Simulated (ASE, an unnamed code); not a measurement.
**Ge(110) slab, H on the bottom face, stepped (75 atoms): geometry optimisation**

Wanted: the relaxed structure of Ge(110) slab, H on the bottom face, stepped (75 atoms) and its electronic structure.

Method: Kohn-Sham DFT, PBE, PAW (set soft_2), plane waves, in the unnamed code.

## Step 1: Starting point

The cell holds 75 atoms: 45 Ge and 30 H. Cell: a = 20.004 Å, b = 16.974 Å, c = 13.250 Å, α = 90.0°, β = 90.0°, γ = 90.0°. It derives from Ge (diamond-structure). Diamond-structure Ge (a = 5.658 Å), (110) slab of 2 atomic planes, 5 x 3 surface cells, H on the broken bonds of the bottom face, 10 Å of vacuum; the top repeat layer removed from part of the cell (two steps); displaced by a Gaussian of 0.02 Å. Regions: slab, 45 atoms (45 Ge); hydrogen, 30 atoms (30 H). Vacuum lies along c.

Limits known from the start: The main run has no spin polarisation, so any moments at edges, vacancies or dangling bonds can't form in it. Sampling is at Γ alone, for a cell whose shortest periodic width is 17 Å.

## Step 2: Single point at the start

The forces at the start show how far the geometry lies from a minimum of this functional.

input.yaml reads:

```yaml
crystal:
  lattice:
    - [20.00405, 0.0, 0.0]
    - [0.0, 16.974, 0.0]
    - [0.0, 0.0, 13.24964]
  atoms:
    - { symbol: Ge, position: [0.8989, 0.16697, 0.46977] }
    - { symbol: Ge, position: [0.99955, 0.08401, 0.4728] }
    - { symbol: Ge, position: [0.00016, 0.00081, 0.6254] }
    - { symbol: Ge, position: [0.10122, 0.16791, 0.47371] }
    [... 65 atom lines left out ...]
    - { symbol: H, position: [0.70063, 0.55113, 0.37741] }
    - { symbol: H, position: [0.79924, 0.36719, 0.37503] }
    - { symbol: H, position: [0.50092, 0.88683, 0.37581] }
    - { symbol: H, position: [0.59898, 0.69941, 0.37751] }
    - { symbol: H, position: [0.70002, 0.88689, 0.37672] }
    - { symbol: H, position: [0.79885, 0.69953, 0.37418] }
kpoints:
  mp_grid: { grid: [1, 1, 1] }
hamiltonian:
  xc: pbe
scf:
  occupations: { method: fermi_dirac, width: 0.025 }
output:
  forces: true
  populations: true
  dos:
    method: { smearing: { sigma: 0.1 } }
    de: 0.1
    projected:
      site_lists:
        Ge: [Ge]
        H: [H]
        slab: [0, 1, 2, 3, 4, 5, 6, 7, 8, 9, 10, 11, 12, 13, 14, 15, 16, 17, 18, 19, 20, 21, 22, 23, 24, 25, 26, 27, 28, 29, 30, 31, 32, 33, 34, 35, 36, 37, 38, 39, 40, 41, 42, 43, 44]
        hydrogen: [45, 46, 47, 48, 49, 50, 51, 52, 53, 54, 55, 56, 57, 58, 59, 60, 61, 62, 63, 64, 65, 66, 67, 68, 69, 70, 71, 72, 73, 74]
  eigenvalues: true
```

Launch:

```sh
dft run input.yaml --threads 8 --pin off --max-ram 15872MiB --backend cpu --events-out ev --progress --plain --runs-dir out
```

Wall time 45 s (8 threads of Arm Neoverse V1, shared host); peak memory 5 GiB.

Numbers from this run:

| Property | Result |
| --- | --- |
| free energy | -193702.2261 eV |
| free energy per atom | -2582.6963 eV/atom |
| SCF cycles | 13 |
| r.m.s. force component | 0.4801 eV/Å |
| longest force | 1.814 eV/Å |
| Fermi energy | -1.874 eV |
| levels partly filled by over 2 per cent | 8 |
| spilling of the projection | 0.003718 |

The r.m.s. force component of 0.48 eV/Å sets the starting point.

Neighbours are counted within 2.88 Å (Ge-Ge), 1.94 Å (Ge-H).

Length of the force by element and coordination:

| element | coordination | atoms | mean length of the force (eV/Å) | spread | least | most |
| --- | --- | --- | --- | --- | --- | --- |
| Ge | all | 45 | 0.746 | 0.388 | 0.154 | 1.79 |
| Ge | 2 | 6 | 0.996 | 0.106 | 0.876 | 1.14 |
| Ge | 3 | 24 | 0.862 | 0.404 | 0.210 | 1.79 |
| Ge | 4 | 15 | 0.461 | 0.239 | 0.154 | 1.14 |
| H | all | 30 | 0.695 | 0.430 | 0.037 | 1.81 |

## Step 3: Relaxation

The atoms are relaxed in the fixed cell, aiming at the force tolerance of the input.

input.yaml, the sections that differ from step 2:

```yaml
output:
  forces: true
relax:
  f_tol: 0.05
  max_steps: 107
  constraints:
    - { sites: [0, 1, 3, 4, 7, 8, 10, 11, 14, 15, 18, 19, 21, 22, 23, 24, 27, 28, 31, 32, 33, 34, 35, 36, 39, 40, 41, 42, 43, 44, 45, 46, 47, 48, 49, 50, 51, 52, 53, 54, 55, 56, 57, 58, 59, 60, 61, 62, 63, 64, 65, 66, 67, 68, 69, 70, 71, 72, 73, 74], fix: xyz }
# crystal, kpoints, hamiltonian, scf: as in step 2
```

It took 4 min on 8 threads; peak memory 4.9 GiB.

Step by step:

| step | energy less that of the first step (eV) | largest force component, free atoms (eV/Å) |
| --- | --- | --- |
| 1 | 0.0000 | 0.9869 |
| 2 | -1.5118 | 0.8698 |
| 3 | -3.6385 | 1.1823 |
| 4 | -5.4805 | 0.8349 |
| 5 | -6.5520 | 0.3089 |
| 6 | -7.0404 | 0.2716 |
| 7 | -7.4499 | 0.2821 |
| 8 | -7.7897 | 0.2231 |
| 9 | -7.9606 | 0.1744 |
| 10 | -8.0166 | 0.1238 |
| 11 | -8.0365 | 0.0316 |
| 12 | -8.0365 | 0.0316 |

The atoms that moved most (Å):

| atom | dx | dy | dz | length |
| --- | --- | --- | --- | --- |
| Ge3 | -0.815 | -0.715 | -0.593 | 1.236 |
| Ge26 | 0.843 | -0.717 | -0.549 | 1.235 |
| Ge13 | 0.827 | -0.688 | -0.515 | 1.193 |
| Ge38 | 0.773 | -0.712 | -0.525 | 1.175 |
| Ge21 | -0.808 | -0.666 | -0.514 | 1.166 |
| Ge10 | -0.772 | -0.642 | -0.500 | 1.122 |
| Ge39 | 0.316 | 0.544 | -0.444 | 0.770 |
| Ge18 | -0.365 | 0.513 | -0.433 | 0.765 |

The relaxation changed the energy by -107 meV/atom, and atoms moved by 0.41 Å r.m.s., 1.2 Å at most.

## Step 4: Structure statistics after relaxation

Bonds before and after, by the cutoffs listed below:

| pair | bonds before | bonds after | mean before (Å) | mean after (Å) | spread before (Å) | spread after (Å) |
| --- | --- | --- | --- | --- | --- | --- |
| Ge-Ge | 57 | 63 | 2.452 | 2.555 | 0.030 | 0.138 |
| Ge-H | 30 | 30 | 1.529 | 1.529 | 0.025 | 0.025 |

Normalised to the volume that the atoms fill. g(r), total and by pair (bins of 0.2 Å):

| r (Å) | total | Ge-Ge | Ge-H | H-H |
| --- | --- | --- | --- | --- |
| 1.40 | 0.49 | 0.00 | 1.03 | 0.00 |
| 1.60 | 2.96 | 0.00 | 6.15 | 0.00 |
| 1.80 | 0.00 | 0.00 | 0.00 | 0.00 |
| 2.00 | 0.00 | 0.00 | 0.00 | 0.00 |
| 2.20 | 0.00 | 0.00 | 0.00 | 0.00 |
| 2.40 | 1.26 | 3.49 | 0.00 | 0.00 |
| 2.60 | 1.01 | 2.81 | 0.00 | 0.00 |
| 2.80 | 0.28 | 0.77 | 0.00 | 0.00 |
| 3.00 | 0.33 | 0.17 | 0.55 | 0.00 |
| 3.20 | 2.04 | 0.42 | 2.27 | 4.96 |
| 3.40 | 0.63 | 0.00 | 1.31 | 0.00 |
| 3.60 | 0.33 | 0.35 | 0.40 | 0.12 |
| 3.80 | 0.74 | 0.36 | 0.11 | 3.46 |
| 4.00 | 2.02 | 2.88 | 0.99 | 3.16 |
| 4.20 | 1.35 | 0.13 | 2.70 | 0.00 |
| 4.40 | 0.54 | 0.66 | 0.63 | 0.00 |
| 4.60 | 0.34 | 0.73 | 0.16 | 0.00 |
| 4.80 | 0.39 | 0.83 | 0.20 | 0.00 |
| 5.00 | 0.55 | 0.66 | 0.64 | 0.00 |
| 5.20 | 0.17 | 0.14 | 0.24 | 0.00 |
| 5.40 | 0.37 | 0.25 | 0.59 | 0.00 |
| 5.60 | 0.71 | 1.03 | 0.20 | 1.52 |
| 5.80 | 0.13 | 0.27 | 0.05 | 0.05 |
| 6.00 | 0.17 | 0.19 | 0.20 | 0.00 |
| 6.20 | 0.29 | 0.74 | 0.04 | 0.00 |
| 6.40 | 0.70 | 0.38 | 0.91 | 0.76 |
| 6.60 | 0.68 | 0.02 | 1.26 | 0.43 |
| 6.80 | 0.43 | 0.43 | 0.08 | 1.45 |

Bonds by pair of elements; cutoffs follow the first minimum of g(r), held within bounds set by covalent radii, and pairs that aren't listed don't count as bonded:

| pair A-B | cutoff (Å) | bonds | mean length (Å) | spread (Å) | shortest (Å) | B about A | A about B |
| --- | --- | --- | --- | --- | --- | --- | --- |
| Ge-Ge | 3.08 | 63 | 2.56 | 0.138 | 2.39 | 2.8 | 2.8 |
| Ge-H | 1.94 | 30 | 1.53 | 0.025 | 1.47 | 0.667 | 1 |

How many atoms have how many bonded neighbours:

| element | mean | 1 | 3 | 4 |
| --- | --- | --- | --- | --- |
| Ge | 3.47 | 0 | 24 | 21 |
| H | 1 | 30 | 0 | 0 |

Bond angles, per cent of each kind in bins of 5°:

| angle (°) | Ge-Ge-Ge | Ge-Ge-H |
| --- | --- | --- |
| 75–80 | 5.1 | 0.0 |
| 80–85 | 0.0 | 0.0 |
| 85–90 | 5.1 | 12.3 |
| 90–95 | 3.4 | 9.9 |
| 95–100 | 6.8 | 0.0 |
| 100–105 | 6.8 | 0.0 |
| 105–110 | 23.1 | 49.4 |
| 110–115 | 22.2 | 24.7 |
| 115–120 | 6.8 | 3.7 |
| 120–125 | 5.1 | 0.0 |
| 125–130 | 0.0 | 0.0 |
| 130–135 | 4.3 | 0.0 |
| 135–140 | 3.4 | 0.0 |
| 140–145 | 3.4 | 0.0 |
| 145–150 | 4.3 | 0.0 |

Bond angles (no mean is given where the spread exceeds 20°):

| angle | count | mean (°) | spread (°) |
| --- | --- | --- | --- |
| Ge-Ge-Ge | 117 | 111 | 16.3 |
| Ge-Ge-H | 81 | 106 | 8.3 |

Bond length by coordination (bonds to H left out):

| element | coordination | atoms | mean bond length (Å) |
| --- | --- | --- | --- |
| Ge | 3 | 24 | 2.59 |
| Ge | 4 | 21 | 2.52 |

For some of the pairs, g(r) has its first main peak near 2.48 Å (Ge-Ge), 1.53 Å (Ge-H) and 3.19 Å (H-H). Counting bonds as in the table, 53 % of Ge atoms have 3 and all H atoms have 1 bonded neighbour. The Ge-Ge-Ge angle averages 111° with a spread of 16°.

## Step 5: Single point at the relaxed geometry

One more single point at the end of the walk gives the fuller output and checks the residual forces.

input.yaml reads:

```yaml
crystal:
  lattice:
    - [20.00405, 0.0, 0.0]
    - [0.0, 16.974, 0.0]
    - [0.0, 0.0, 13.24964]
  atoms:
    - { symbol: Ge, position: [0.8989, 0.16697, 0.46977] }
    - { symbol: Ge, position: [0.99955, 0.08401, 0.4728] }
    - { symbol: Ge, position: [0.95943, 0.95867, 0.58067] }
    - { symbol: Ge, position: [0.10122, 0.16791, 0.47371] }
    [... 65 atom lines left out ...]
    - { symbol: H, position: [0.70063, 0.55113, 0.37741] }
    - { symbol: H, position: [0.79924, 0.36719, 0.37503] }
    - { symbol: H, position: [0.50092, 0.88683, 0.37581] }
    - { symbol: H, position: [0.59898, 0.69941, 0.37751] }
    - { symbol: H, position: [0.70002, 0.88689, 0.37672] }
    - { symbol: H, position: [0.79885, 0.69953, 0.37418] }
kpoints:
  mp_grid: { grid: [1, 1, 1] }
hamiltonian:
  xc: pbe
scf:
  occupations: { method: fermi_dirac, width: 0.025 }
output:
  forces: true
  populations: true
  dos:
    method: { smearing: { sigma: 0.1 } }
    de: 0.1
    projected:
      site_lists:
        Ge: [Ge]
        H: [H]
        slab: [0, 1, 2, 3, 4, 5, 6, 7, 8, 9, 10, 11, 12, 13, 14, 15, 16, 17, 18, 19, 20, 21, 22, 23, 24, 25, 26, 27, 28, 29, 30, 31, 32, 33, 34, 35, 36, 37, 38, 39, 40, 41, 42, 43, 44]
        hydrogen: [45, 46, 47, 48, 49, 50, 51, 52, 53, 54, 55, 56, 57, 58, 59, 60, 61, 62, 63, 64, 65, 66, 67, 68, 69, 70, 71, 72, 73, 74]
  eigenvalues: true
  write_density: true
  write_potential: true
  volumetric_format: npy
```

The job ended after 41 s (8 threads; peak memory 5 GiB; 5.3 min of CPU time).

The program notes that the exchange-correlation potential is rough where the density is thin.

The run gave:

```
free energy                             : -193710.2626 eV
free energy per atom                    : -2582.8035 eV/atom
SCF cycles                              : 10
r.m.s. force component                  : 0.5058 eV/Å
longest force                           : 1.896 eV/Å
Fermi energy                            : -1.807 eV
levels partly filled by over 2 per cent : 5
spilling of the projection              : 0.00345
```

Neighbours are counted within 3.08 Å (Ge-Ge), 1.94 Å (Ge-H), the cutoffs taken from the relaxation.

Length of the force by element and coordination:

| element | coordination | atoms | mean length of the force (eV/Å) | spread | least | most |
| --- | --- | --- | --- | --- | --- | --- |
| Ge | all | 45 | 0.692 | 0.588 | 0.0144 | 1.90 |
| Ge | 3 | 24 | 0.435 | 0.583 | 0.0144 | 1.78 |
| Ge | 4 | 21 | 0.986 | 0.435 | 0.304 | 1.90 |
| H | all | 30 | 0.729 | 0.389 | 0.113 | 1.82 |

Löwdin charges by element and coordination (they lack the spilled electrons, 0.030 e an atom on average):

| element | coordination | atoms | mean charge (e) | spread | least | most |
| --- | --- | --- | --- | --- | --- | --- |
| Ge | all | 45 | 0.0669 | 0.0275 | -0.0231 | 0.100 |
| Ge | 3 | 24 | 0.0636 | 0.0343 | -0.0231 | 0.100 |
| Ge | 4 | 21 | 0.0708 | 0.0158 | 0.0448 | 0.0965 |
| H | all | 30 | -0.0245 | 0.0067 | -0.0363 | -0.0128 |

By region:

| region | atoms | mean length of the force (eV/Å) |
| --- | --- | --- |
| slab | 45 | 0.692 |
| hydrogen | 30 | 0.728 |

States in the cell by windows of 1 eV, zero at the Fermi level; the larger projections on atomic orbitals stand beside the total:

| from (eV) | to (eV) | total | slab | Ge p | Ge s | H s | hydrogen |
| --- | --- | --- | --- | --- | --- | --- | --- |
| -18 | -12 | 0.0 | 0.0 | 0.0 | 0.0 | 0.0 | 0.0 |
| -12 | -11 | 0.1 | 0.1 | 0.0 | 0.1 | 0.0 | 0.0 |
| -11 | -10 | 17.2 | 15.2 | 2.1 | 13.2 | 1.8 | 1.8 |
| -10 | -9 | 16.9 | 15.2 | 3.3 | 11.8 | 1.6 | 1.6 |
| -9 | -8 | 14.3 | 12.7 | 3.0 | 9.7 | 1.6 | 1.6 |
| -8 | -7 | 12.7 | 10.4 | 2.9 | 7.6 | 2.1 | 2.1 |
| -7 | -6 | 18.8 | 14.7 | 4.7 | 10.0 | 3.8 | 3.8 |
| -6 | -5 | 8.1 | 7.4 | 2.2 | 5.2 | 0.7 | 0.7 |
| -5 | -4 | 1.9 | 1.6 | 0.4 | 1.2 | 0.3 | 0.3 |
| -4 | -3 | 41.7 | 28.4 | 27.0 | 1.4 | 12.5 | 12.5 |
| -3 | -2 | 12.6 | 11.5 | 10.7 | 0.8 | 1.0 | 1.0 |
| -2 | -1 | 29.2 | 26.4 | 25.1 | 1.2 | 2.6 | 2.6 |
| -1 | 0 | 37.1 | 34.1 | 31.1 | 3.0 | 2.6 | 2.6 |
| 0 | 1 | 12.7 | 11.4 | 9.7 | 1.6 | 1.2 | 1.2 |
| 1 | 2 | 25.2 | 23.4 | 20.4 | 3.0 | 1.1 | 1.1 |
| 2 | 3 | 15.9 | 14.3 | 10.9 | 3.4 | 0.8 | 0.8 |
| 3 | 4 | 33.5 | 25.5 | 20.6 | 4.9 | 2.9 | 2.9 |

Between -25 and -18 eV lie 450 more states.

The levels nearest the highest filled one (over half full), pooled over k-points and spins:

| level less the highest filled one (eV) | occupation |
| --- | --- |
| -0.196 | 2 |
| -0.153 | 2 |
| -0.143 | 2.00 |
| -0.127 | 2.00 |
| -0.0185 | 1.90 |
| 0 | 1.79 |
| 0.123 | 0.121 |
| 0.126 | 0.106 |
| 0.146 | 0.05 |
| 0.170 | 0.02 |
| 0.186 | 0.01 |
| 0.207 | 0.004 |

Planar average of the electrostatic potential energy along the normal, with the Fermi level as zero, after a running mean with a triangular window 4 Å wide at its base:

| height (Å) | potential energy (eV) |
| --- | --- |
| 0.0 | 4.86 |
| 0.4 | 4.87 |
| 0.7 | 4.87 |
| 1.2 | 4.88 |
| 1.5 | 4.89 |
| 1.9 | 4.89 |
| 2.2 | 4.89 |
| 2.6 | 4.86 |
| 2.9 | 4.80 |
| 3.4 | 4.57 |
| 3.7 | 4.29 |
| 4.1 | 3.56 |
| 4.6 | 2.35 |
| 4.9 | 1.35 |
| 5.3 | -0.21 |
| 5.6 | -1.19 |
| 6.0 | -2.33 |
| 6.3 | -2.70 |
| 6.8 | -2.59 |
| 7.1 | -2.16 |
| 7.5 | -1.20 |
| 7.8 | -0.42 |
| 8.2 | 0.83 |
| 8.5 | 1.62 |
| 9.0 | 2.64 |
| 9.4 | 3.46 |
| 9.7 | 3.90 |
| 10.2 | 4.37 |
| 10.5 | 4.57 |
| 10.9 | 4.72 |
| 11.2 | 4.78 |
| 11.6 | 4.81 |
| 11.9 | 4.83 |
| 12.4 | 4.84 |
| 12.7 | 4.85 |
| 13.1 | 4.85 |

Mean Löwdin charges: Ge +0.07, H -0.02 e (they miss 0.34 % of the electrons, so they add up to more than the cell's charge). Charges this small depend on the projection, at times even in sign. Within 0.4 eV of the Fermi level the largest share is Ge p (80 % of the projected weight). The potential slopes across the vacuum by 0.019 eV/Å: the slab bears a dipole, and with periodic images along the normal there is no flat vacuum level to read.

## Step 6: Results

```json
{"energy change in the relaxation": "-107.2 meV/atom", "r.m.s. displacement": "0.405 Å", "largest displacement": "1.236 Å", "free energy per atom": "-2582.8035 eV/atom", "r.m.s. force component": "0.5058 eV/Å", "wall time of the 3 DFT runs": "5.4 min"}
```

What this shows: Relaxation lowers the energy by 107 meV/atom and moves atoms by 0.41 Å r.m.s.; the r.m.s. force component goes from 0.48 to 0.51 eV/Å, held atoms included. By the final cutoffs 0 of 87 bonded pairs parted and 6 joined. First to last step the energy falls by 8.037 eV; the largest move, 1.24 Å, is that of Ge3, with 1 other atom within 2 % of it. The Ge-Ge bonds change most in mean length: from 2.452 Å (spread 0.030) to 2.555 Å (spread 0.138), and their number from 57 to 63. Counting bonds as in the table, 53 % of Ge atoms have 3 and all H atoms have 1 bonded neighbour. Counting bands leaves a spacing of only 0.12 eV (at Γ alone), which the smearing bridges: 5 levels are partly filled by over 2 %, so a gap, if any, is small at this level.

Caveats: The slab bears a dipole and has periodic images along its normal, so a spurious field crosses the vacuum. 60 atoms were held in place, and force statistics include the forces on them.

[Logs are printed without paths, hosts, clocks, repeated set-up lines and the standing remarks that a program may print on its own settings, such as how far it seeks lower states.]

[Hosts, paths, dates, database ids (printed as entryN), source tags and the programs' standing remarks are cut or masked in the printed files.]
